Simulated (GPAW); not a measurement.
Computed results, one entry a study.

## wurtzite (GaN)₁₋ₓ(InN)ₓ at x = 0.25: the N K absorption edge

The cell holds 16 atoms: 6 Ga, 8 N and 2 In. Its edges and angles: a = 6.556 Å, b = 5.678 Å, c = 5.314 Å, α = 90.0°, β = 90.0°, γ = 90.0°. 16-atom wurtzite cell, 2 of 8 Ga sites taken by In at random, lattice constants typed for the ends and interpolated (Vegard), atoms relaxed.

* method: X-ray absorption from dipole matrix elements to empty bands, plane-wave PAW LDA (and 2 further levels or steps)
* program: GPAW 26.7.0
* settings of one run: absorber element N, edge K, core hole XCH, cutoff 500 eV, 3×3×3 k-mesh, smearing width 0.04 eV, charge keyword -1 e, hole distance 5.314 Å, k mesh spectrum 4×4×4, empty bands 103, core width tabulated 0.1163 eV
* cost: 6 runs, 5.1 min in all on 4 MPI ranks of INTEL XEON PLATINUM 8581C at 2.30GHz (Emerald Rapids), shared host (the runs of this entry)
* notes: The holes are only 5.3 Å apart, so the shape is probably not converged with cell size; no larger cell was run here. The mesh is coarse (0.30 Å⁻¹ between points), so small maxima may be mesh ripples.
* absorber and edge: N K, atom 2 of the ground-state input (counted from 1)
* surroundings: 3 Ga at 1.99 Å and 1 In at 2.14 Å (distorted tetrahedral)
* highest intensity below 16 eV: 5.3 eV above the zero, height 3.21
* photon energy of the zero, with the added terms: 394.6 eV (raw 402.3 eV; LDA puts this hole about 4 eV below PBE, itself good to a few eV)

The N K edge of atom 2, with 3 Ga at 1.99 Å and 1 In at 2.14 Å (distorted tetrahedral), has its highest intensity of the first 16 eV at 5.3 eV above the zero, near 400 eV in photon energy (LDA puts this hole about 4 eV below PBE, itself good to a few eV), 3.2 times the mean level of the first 20 eV (Gaussian full width 0.9 eV up to 4 eV, rising linearly to 3.5 eV at 25 eV). At the N K edge of atom 2 polarisation matters most near 5.1 eV, where the curves differ by 2.2 on this scale.

[Hosts, paths, dates, database ids (printed as entryN), source tags and the programs' standing remarks are cut or masked in the printed files.]

[Lists of maxima count a maximum above −3 eV only where it reaches 4 % of the highest in the window and stands out from its surroundings by 2 % of it (1.5 % where it reaches 55 %); shoulders and weaker maxima are passed over, and of the rest the first, up to two pre-edge ones and the few strongest are named.]
